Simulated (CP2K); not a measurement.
# NEXAFS of oxalic acid from linear-response TDDFT

Wanted: line positions and strengths at the O K edge of oxalic acid.

Program: CP2K 2026.2. Level of theory: linear-response TDDFT with core-valence separation, all-electron GAPW. Results are calculated unless marked as measured.

**1. The starting structure**

Bond lengths: O1–C2 1.340 Å, C2–O3 1.215 Å, C2–C4 1.559 Å, C4–O5 1.340 Å, C4–O6 1.215 Å, O1–H7 0.979 Å, O5–H8 0.979 Å. Angles: O1–C2–O3 121.9°, O1–C2–C4 112.7°, O3–C2–C4 125.4°, C2–O1–H7 104.5°, C2–C4–O5 112.7°, C2–C4–O6 125.4°, O5–C4–O6 121.9°, C4–O5–H8 104.5°.

**2. Geometry**

The start structure is a rough guess, built from the bonding pattern.

Input file run.inp:

```
&GLOBAL
  PROJECT mol
  RUN_TYPE GEO_OPT
  PRINT_LEVEL LOW
  PREFERRED_DIAG_LIBRARY SCALAPACK
&END GLOBAL
&MOTION
  &GEO_OPT
    OPTIMIZER BFGS
    MAX_ITER 60
    MAX_FORCE 6.0E-4
    MAX_DR 6.0E-3
    RMS_DR 3.0E-3
  &END GEO_OPT
&END MOTION
&FORCE_EVAL
  &DFT
    BASIS_SET_FILE_NAME BASIS_MOLOPT_UZH
    POTENTIAL_FILE_NAME POTENTIAL_UZH
    CHARGE 0
    &MGRID
      CUTOFF 320
      REL_CUTOFF 40
    &END MGRID
    &SCF
      EPS_SCF 1.0E-6
      MAX_SCF 60
    &END SCF
    &XC
      &XC_FUNCTIONAL PBE
      &END XC_FUNCTIONAL
    &END XC
  &END DFT
  &SUBSYS
    &CELL
      ABC 11 11 11
      PERIODIC XYZ
    &END CELL
    &TOPOLOGY
      &CENTER_COORDINATES
      &END CENTER_COORDINATES
    &END TOPOLOGY
    &COORD
      O    -1.015900    0.876000   -1.188100
      C    -0.733400    0.262800   -0.030300
      O    -1.559100    0.148600    0.854100
      C     0.733400   -0.262900    0.030300
      O     1.015900   -0.876100    1.188100
      O     1.559100   -0.148600   -0.854100
      H    -1.950100    1.153100   -1.097200
      H     1.950200   -1.153000    1.097300
    &END COORD
    &KIND O
      BASIS_SET TZV2P-MOLOPT-PBE-GTH-q6
      POTENTIAL GTH-PBE-q6
    &END KIND
    &KIND C
      BASIS_SET TZV2P-MOLOPT-PBE-GTH-q4
      POTENTIAL GTH-PBE-q4
    &END KIND
    &KIND H
      BASIS_SET TZV2P-MOLOPT-PBE-GTH-q1
      POTENTIAL GTH-PBE-q1
    &END KIND
  &END SUBSYS
&END FORCE_EVAL
```

Run with:

```console
$ OMP_NUM_THREADS=4 cp2k.psmp -i run.inp -o run.out
```

Numbers of over 12 decimals in the logs are rounded to 6 here.

What it wrote:

```text
 [... set-up and first SCF ...]
    16 DIIS/Diag.  0.12E-05    0.5     0.00000067       -76.6719116925 -3.45E-12
  *** SCF run converged in    16 steps ***
  Electronic density on regular grids:        -33.9999999562        0.0000000438
  Core density on regular grids:               33.9999999987       -0.0000000013
  Total charge density on r-space grids:        0.0000000425
  Total charge density g-space grids:           0.0000000425
  Overlap energy of the core charge distribution:               8.56445e-07
[...]
Total charge density on r-space grids:        0.0000002267
  Total charge density g-space grids:           0.0000002267
  Overlap energy of the core charge distribution:               8.25634e-07
  Self energy of the core charge distribution:               -195.642710
  Core Hamiltonian energy:                                     56.572331
  Hartree energy:                                              80.517370
  Exchange-correlation energy:                                -18.121346
  Total energy:                                               -76.674353
 ENERGY| Total FORCE_EVAL ( QS ) energy [hartree]            -76.674353
```

Run time: 81 s. Hardware: 4 threads of Arm Neoverse V1, shared host; peak memory 0.8 GiB.

The optimisation converged. Bond lengths (Å): O1–C2 1.362, C2–O3 1.216, C2–C4 1.557, C4–O5 1.362, C4–O6 1.216, O–H 0.981.

**3. O K edge, PBEh(45%), aug-cc-pVDZ**

One atom of each bonding pattern is excited: O1 (bonded to C and H), counted 2 times and O3 (bonded to C), counted 2 times.

Input file run.inp:

```
&GLOBAL
  PROJECT mol
  RUN_TYPE ENERGY
  PRINT_LEVEL LOW
  PREFERRED_DIAG_LIBRARY SCALAPACK
&END GLOBAL
&FORCE_EVAL
  &DFT
    BASIS_SET_FILE_NAME EMSL_BASIS_SETS
    POTENTIAL_FILE_NAME POTENTIAL
    AUTO_BASIS RI_XAS MEDIUM
    CHARGE 0
    &MGRID
      CUTOFF 300
      REL_CUTOFF 50
      NGRIDS 5
    &END MGRID
    &QS
      METHOD GAPW
    &END QS
    &POISSON
      PERIODIC NONE
      PSOLVER WAVELET
    &END POISSON
    &SCF
      SCF_GUESS ATOMIC
      EPS_SCF 1.0E-07
      MAX_SCF 60
    &END SCF
    &XC
      &XC_FUNCTIONAL
        &HYB_GGA_XC_PBEH
          _BETA 0.45
        &END HYB_GGA_XC_PBEH
      &END XC_FUNCTIONAL
      &HF
        FRACTION 0.45
        &MEMORY
          MAX_MEMORY 6000
        &END MEMORY
      &END HF
    &END XC
    &XAS_TDP
      &DONOR_STATES
        DEFINE_EXCITED BY_INDEX
        ATOM_LIST 1 3
        STATE_TYPES 1s 1s
        N_SEARCH 6
        LOCALIZE
      &END DONOR_STATES
      TAMM_DANCOFF T
      N_EXCITED 30
      GRID O 150 200
      &KERNEL
        RI_REGION 3
        &XC_FUNCTIONAL
          &HYB_GGA_XC_PBEH
            _BETA 0.45
          &END HYB_GGA_XC_PBEH
        &END XC_FUNCTIONAL
        &EXACT_EXCHANGE
          FRACTION 0.45
        &END EXACT_EXCHANGE
      &END KERNEL
    &END XAS_TDP
    &LOCALIZE
    &END LOCALIZE
  &END DFT
  &SUBSYS
    &CELL
      ABC 12 12 12
      PERIODIC NONE
    &END CELL
    &TOPOLOGY
      &CENTER_COORDINATES
      &END CENTER_COORDINATES
    &END TOPOLOGY
    &COORD
      O    -0.998653    0.904988   -1.173000
      C    -0.735806    0.254486   -0.005577
      O    -1.536309    0.093567    0.895716
      C     0.735622   -0.254477    0.005892
      O     0.999031   -0.905123    1.173044
      O     1.535769   -0.093359   -0.895629
      H    -1.935770    1.186902   -1.108677
      H     1.936117   -1.186984    1.108232
    &END COORD
    &KIND O
      BASIS_SET aug-cc-pVDZ
      POTENTIAL ALL
    &END KIND
    &KIND C
      BASIS_SET aug-cc-pVDZ
      POTENTIAL ALL
    &END KIND
    &KIND H
      BASIS_SET aug-cc-pVDZ
      POTENTIAL ALL
    &END KIND
  &END SUBSYS
&END FORCE_EVAL
```

What it wrote:

```text
[banner, memory and clock lines left out]
 [... set-up lines ...]
 [... banner ...]
 TOTAL NUMBERS AND MAXIMUM NUMBERS
  Total number of            - Atomic kinds:                                   3
                             - Atoms:                                          8
                             - Shell sets:                                    58
                             - Shells:                                        64
                             - Primitive Cartesian functions:                116
                             - Cartesian basis functions:                    168
                             - Spherical basis functions:                    156
  Maximum angular momentum of the orbital basis functions:                     2
 SCF PARAMETERS         Density guess:                                    ATOMIC
                        max_scf:                                              60
                        max_scf_history:                                       0
                        max_diis:                                              4
                        eps_scf:                                        1.00E-07
                        eps_scf_history:                                0.00E+00
                        eps_diis:                                       1.00E-01
                        eps_eigval:                                     1.00E-05
                        level_shift [a.u.]:                             0.000000
                        Mixing method:                           DIRECT_P_MIXING
                        No outer SCF
 Extrapolation method: initial_guess
 Number of electrons:                                                         46
 Number of occupied orbitals:                                                 23
 Number of molecular orbitals:                                                23
 Number of orbital functions:                                                156
 Number of independent orbital functions:                                    156
 SCF WAVEFUNCTION OPTIMIZATION
  Step     Update method      Time    Convergence         Total energy    Change
     1 P_Mix/Diag. 0.40E+00    5.7     0.41084301      -379.1779146737 -3.79E+02
     2 P_Mix/Diag. 0.40E+00    1.4     0.26876463      -378.5322372834  6.46E-01
     3 P_Mix/Diag. 0.40E+00    1.5     0.15895711      -378.2497094025  2.83E-01
     4 P_Mix/Diag. 0.40E+00    1.4     0.09940372      -378.1196557700  1.30E-01
     5 DIIS/Diag.  0.69E-02    1.3     0.06468148      -378.0563415767  6.33E-02
     6 DIIS/Diag.  0.53E-02    1.4     0.01402621      -377.9833437702  7.30E-02
     7 DIIS/Diag.  0.14E-01    1.5     0.02422199      -377.9827692242  5.75E-04
     8 DIIS/Diag.  0.52E-03    1.4     0.00142672      -377.9834685726 -6.99E-04
     9 DIIS/Diag.  0.51E-03    1.4     0.00054794      -377.9834694236 -8.51E-07
    10 DIIS/Diag.  0.13E-03    1.4     0.00008281      -377.9834699020 -4.78E-07
    11 DIIS/Diag.  0.13E-03    1.5     0.00005611      -377.9834699102 -8.20E-09
    12 DIIS/Diag.  0.23E-04    1.4     0.00001918      -377.9834699216 -1.14E-08
    13 DIIS/Diag.  0.12E-04    1.4     0.00001185      -377.9834699223 -6.29E-10
    14 DIIS/Diag.  0.41E-05    1.4     0.00000174      -377.9834699225 -2.52E-10
    15 DIIS/Diag.  0.27E-05    1.4     0.00000126      -377.9834699225 -6.88E-12
    16 DIIS/Diag.  0.11E-05    1.4     0.00000036      -377.9834699225 -5.85E-12
    17 DIIS/Diag.  0.17E-06    1.4     0.00000013      -377.9834699225 -5.12E-13
    18 DIIS/Diag.  0.30E-07    1.4     0.00000002      -377.9834699225  1.71E-13
  *** SCF run converged in    18 steps ***
  Electronic density on regular grids:        -34.9094175158       11.0905824842
  Core density on regular grids:               46.0000000000        0.0000000000
  Hard and soft densities (Lebedev):         -198.9735244279     -187.8829410159
  Total Rho_soft + Rho1_hard - Rho1_soft      -46.0000009277
  Total charge density (r-space):              -0.0000009277
  Total Rho_soft + Rho0_soft (g-space):        -0.0000010176
  Overlap energy of the core charge distribution:               3.39483e-06
  Self energy of the core charge distribution:               -352.686922
  Core Hamiltonian energy:                                    -39.915059
  Hartree energy:                                             109.419392
  Exchange-correlation energy:                                -11.032876
  Hartree-Fock Exchange energy:                               -19.743688
  GAPW| Exc from hard and soft atomic rho1:                   -14.675034
  GAPW| local Eh = 1 center integrals:                        -49.349286
  Total energy:                                              -377.983470
  !===========================================================================!
  !                              XAS TDP                                      !
  !    Starting TDDFPT driven X-rays absorption spectroscopy calculations     !
  !===========================================================================!
  # Create and initialize the XAS_TDP environment
 LOCALIZE| The spread relative to a set of orbitals is computed
 LOCALIZE| Orbitals to be localized: Those with index between          1 and        6
 LOCALIZE| Spread defined by the Berry phase operator
 LOCALIZE| Optimal unitary transformation generated by Jacobi algorithm
  XAS_TDP| Reference calculation: Restricted Closed-Shell Kohn-Sham
  XAS_TDP| Tamm-Dancoff Approximation (TDA): On
  XAS_TDP| Transition Dipole Representation: VELOCITY
  XAS_TDP| EPS_PGF_XAS: 1.0E-05 (= EPS_PGF_ORB)
  XAS_TDP| EPS_FILTER: 1.0E-10
  XAS_TDP| Radial Grid(s) Info: Kind,  na,  nr
                                   O, 150, 200
  XAS_TDP| RI Region's Radius:  3.00 Ang
  XAS_TDP| XC Kernel Functional(s) used for the kernel:
 [... set-up lines ...]
  XAS_TDP| Exact Exchange Kernel: Yes
  EXACT_EXCHANGE| Scale: 0.450
  EXACT_EXCHANGE| Potential : Coulomb
  EXACT_EXCHANGE| EPS_SCREENING: 1.0E-08
  XAS_TDP| Overlap matrix occupation:  1.00
  # Localizing core orbitals for better identification
    Spread Functional     sum_in -w_i ln(|z_in|^2)    sum_in w_i(1-|z_in|^2)
                          sum_in w_i(1-|z_in|^2)/n
    Initial Spread (Berry) :                 7.0683652156        6.7363638491
                                             1.1227273082
    Localization by iterative Jacobi rotation
    Localization  for spin   1 converged in      2 iterations
    Spread Functional     sum_in -w_i ln(|z_in|^2)    sum_in w_i(1-|z_in|^2)
                          sum_in w_i(1-|z_in|^2)/n
    Total Spread (Berry) :                   0.4106204603        0.4102268280
                                             0.0683711380
  # Diagonalize localized MOs wrt the KS matrix in the subspace of each excited
    atom for better donor state identification.
  # Assign the relevant subset of the    6  lowest energy MOs to excited atoms
                    Associated    Associated        Distance to   MO spread (Ang^2)
  Spin  MO index    atom index     atom kind    MO center (Ang)   -w_i ln(|z_ij|^2)
     1         2             1             O          1.199E-04           1.498E-02
     1         3             3             O          1.330E-04           1.498E-02
  # Integrating the xc kernel on the atomic grids ...
      Excited atom, natoms in RI_REGION:
                 1                    6
                 3                    6
  # Computing the RI 3-center Coulomb integrals ...
  # Computing the RI 3-center Exchange integrals for batch    1(/   1) of 2 atoms of kind: O
  # Start of calculations for donor state of type 1s for atom   1 of kind O
    The following localized MO(s) have been associated with the donor state(s)
    based on the overlap with the components of a minimal STO basis:
                                             Spin   MO index     overlap(sum)
                                                1          2          0.99663
    The next best overlap for spin 1 is 0.00000 for MO with index    1
    Mulliken population analysis retricted to the associated MO(s) yields:
                                                  Spin  MO index     charge
                                                     1         2      0.997
    Calculations done:
    First singlet XAS excitation energy (eV):                529.748180
  # Start of calculations for donor state of type 1s for atom   3 of kind O
    The following localized MO(s) have been associated with the donor state(s)
    based on the overlap with the components of a minimal STO basis:
                                             Spin   MO index     overlap(sum)
                                                1          3          0.99612
    The next best overlap for spin 1 is 0.00000 for MO with index    1
    Mulliken population analysis retricted to the associated MO(s) yields:
                                                  Spin  MO index     charge
                                                     1         3      0.996
    Calculations done:
    First singlet XAS excitation energy (eV):                526.739891
  !===========================================================================!
  !     End of TDDFPT driven X-rays absorption spectroscopy calculations      !
  !===========================================================================!
 ENERGY| Total FORCE_EVAL ( QS ) energy [hartree]           -377.983470
```

It took 38 s on 4 threads; peak memory 1.6 GiB.

156 basis functions. The leading line of an atom is its first one with 35 % of the strongest within 2.5 eV of its lowest line over the strength cut. The first lines with a strength over 0.0015, states within 0.01 eV together:

```csv
atom,energy (eV),states,"strength, one atom"
"O1 (bonded to C and H), 2 alike",529.75,1,0.0139
,531.69,1,0.0214
,533.99,1,0.0045
,534.13,1,0.0198
,534.41,1,0.0071
,534.86,1,0.0017
,534.89,1,0.0098
"O3 (bonded to C), 2 alike",526.74,1,0.0386
,531.83,1,0.0027
,532.99,1,0.0048
,533.86,1,0.0032
,534.58,1,0.0034
,534.80,1,0.0033
,535.40,1,0.0085
```

On this uncorrected scale the thresholds (GW2X ionisation energy less its shift, from the run below) lie at O1 535.3 and O3 534.0 eV; lines above them are discretised continuum.

Broadened with Gaussians of full width 0.5 eV, alike atoms added (oscillator strength per eV; rows of zeros left out):

```
E (eV)    sum     O1     O3
526.25  0.010  0.000  0.010
526.50  0.077  0.000  0.077
526.75  0.144  0.000  0.144
527.00  0.069  0.000  0.069
527.25  0.008  0.000  0.008
529.25  0.003  0.003  0.000
529.50  0.026  0.026  0.000
529.75  0.052  0.052  0.000
530.00  0.026  0.026  0.000
530.25  0.003  0.003  0.000
531.25  0.010  0.009  0.000
531.50  0.056  0.053  0.003
531.75  0.087  0.077  0.009
532.00  0.036  0.028  0.007
532.25  0.005  0.003  0.002
532.50  0.003  0.000  0.003
532.75  0.012  0.000  0.012
533.00  0.019  0.000  0.019
533.25  0.012  0.000  0.012
533.50  0.014  0.002  0.012
533.75  0.041  0.024  0.017
534.00  0.094  0.083  0.012
534.25  0.099  0.092  0.007
534.50  0.068  0.050  0.018
534.75  0.068  0.043  0.024
535.00  0.060  0.041  0.019
535.25  0.057  0.026  0.031
535.50  0.071  0.040  0.031
535.75  0.048  0.036  0.012
536.00  0.030  0.019  0.010
536.25  0.035  0.021  0.014
536.50  0.035  0.020  0.015
536.75  0.053  0.015  0.037
537.00  0.070  0.014  0.056
537.25  0.070  0.020  0.050
537.50  0.045  0.017  0.028
537.75  0.042  0.021  0.021
538.00  0.052  0.020  0.032
538.25  0.043  0.013  0.030
538.50  0.044  0.019  0.024
538.75  0.041  0.016  0.024
539.00  0.023  0.010  0.013
539.25  0.011  0.006  0.005
539.50  0.025  0.018  0.008
539.75  0.039  0.024  0.015
540.00  0.027  0.010  0.017
540.25  0.037  0.005  0.033
```

**4. GW2X correction, O K edge**

Changed: GW2X switched on. The orbitals of the earlier run with this functional and basis are copied in, so most of the SCF is skipped.

Edit run.inp of step 3 so:

```diff
@@ -25,3 +25,3 @@
     &SCF
-      SCF_GUESS ATOMIC
+      SCF_GUESS RESTART
       EPS_SCF 1.0E-07
@@ -64,2 +64,4 @@
       &END KERNEL
+      &GW2X
+      &END GW2X
     &END XAS_TDP
```

What it wrote:

```text
 [... SCF ...]
 Total energy:                                              -377.983470
 [...]
  # Start of calculations for donor state of type 1s for atom   1 of kind O
    The following localized MO(s) have been associated with the donor state(s)
    based on the overlap with the components of a minimal STO basis:
                                             Spin   MO index     overlap(sum)
                                                1          2          0.99663
    The next best overlap for spin 1 is 0.00000 for MO with index    1
    Mulliken population analysis retricted to the associated MO(s) yields:
                                                  Spin  MO index     charge
                                                     1         2      0.997
    - GW2X correction for donor MO with spin  1 and MO index    2:
                             iteration                convergence (eV)
                                     1                       16.923753
                                     2                        4.172546
                                     3                        0.091990
                                     4                        0.000038
      Final GW2X shift for this donor MO (eV):   5.326669
    Calculations done:
    First singlet XAS excitation energy (eV):                535.074849
    Ionization potentials for XPS (GW2X):                    540.594587
  # Start of calculations for donor state of type 1s for atom   3 of kind O
    The following localized MO(s) have been associated with the donor state(s)
    based on the overlap with the components of a minimal STO basis:
                                             Spin   MO index     overlap(sum)
                                                1          3          0.99612
    The next best overlap for spin 1 is 0.00000 for MO with index    1
    Mulliken population analysis retricted to the associated MO(s) yields:
                                                  Spin  MO index     charge
                                                     1         3      0.996
    - GW2X correction for donor MO with spin  1 and MO index    3:
                             iteration                convergence (eV)
                                     1                       16.356399
                                     2                        5.088045
                                     3                        0.160048
                                     4                        0.000126
      Final GW2X shift for this donor MO (eV):   4.919052
    Calculations done:
    First singlet XAS excitation energy (eV):                531.658943
    Ionization potentials for XPS (GW2X):                    538.889410
  !===========================================================================!
  !     End of TDDFPT driven X-rays absorption spectroscopy calculations      !
  !===========================================================================!
 ENERGY| Total FORCE_EVAL ( QS ) energy [hartree]           -376.406734
```

Elapsed: 14 s, on 4 threads; peak memory 1.7 GiB; 39 s of CPU time.

The closing ENERGY line (-376.407 Ha) differs from the SCF total energy (-377.983 Ha); it is printed after the GW2X step and isn't used here.

Against PBEh(45%) in aug-cc-pVDZ, the leading lines move by +5.33 eV (O1, to 535.08) and +4.92 eV (O3, to 531.66).

| atom | GW2X shift (eV) | core ionisation energy (eV) | leading line (eV) | term value (eV) |
| --- | --- | --- | --- | --- |
| O1 | 5.33 | 540.59 | 535.08 | 5.51 |
| O3 | 4.92 | 538.89 | 531.66 | 7.23 |

(Continued in part 2 of 2.)

[Banner, clock and machine lines of the logs are left out without a mark of their own.]

[Logs are printed without paths, hosts, clocks, repeated set-up lines and the standing remarks that a program may print on its own settings, such as how far it seeks lower states.]

[Hosts, paths, dates, database ids (printed as entryN), source tags and the programs' standing remarks are cut or masked in the printed files.]
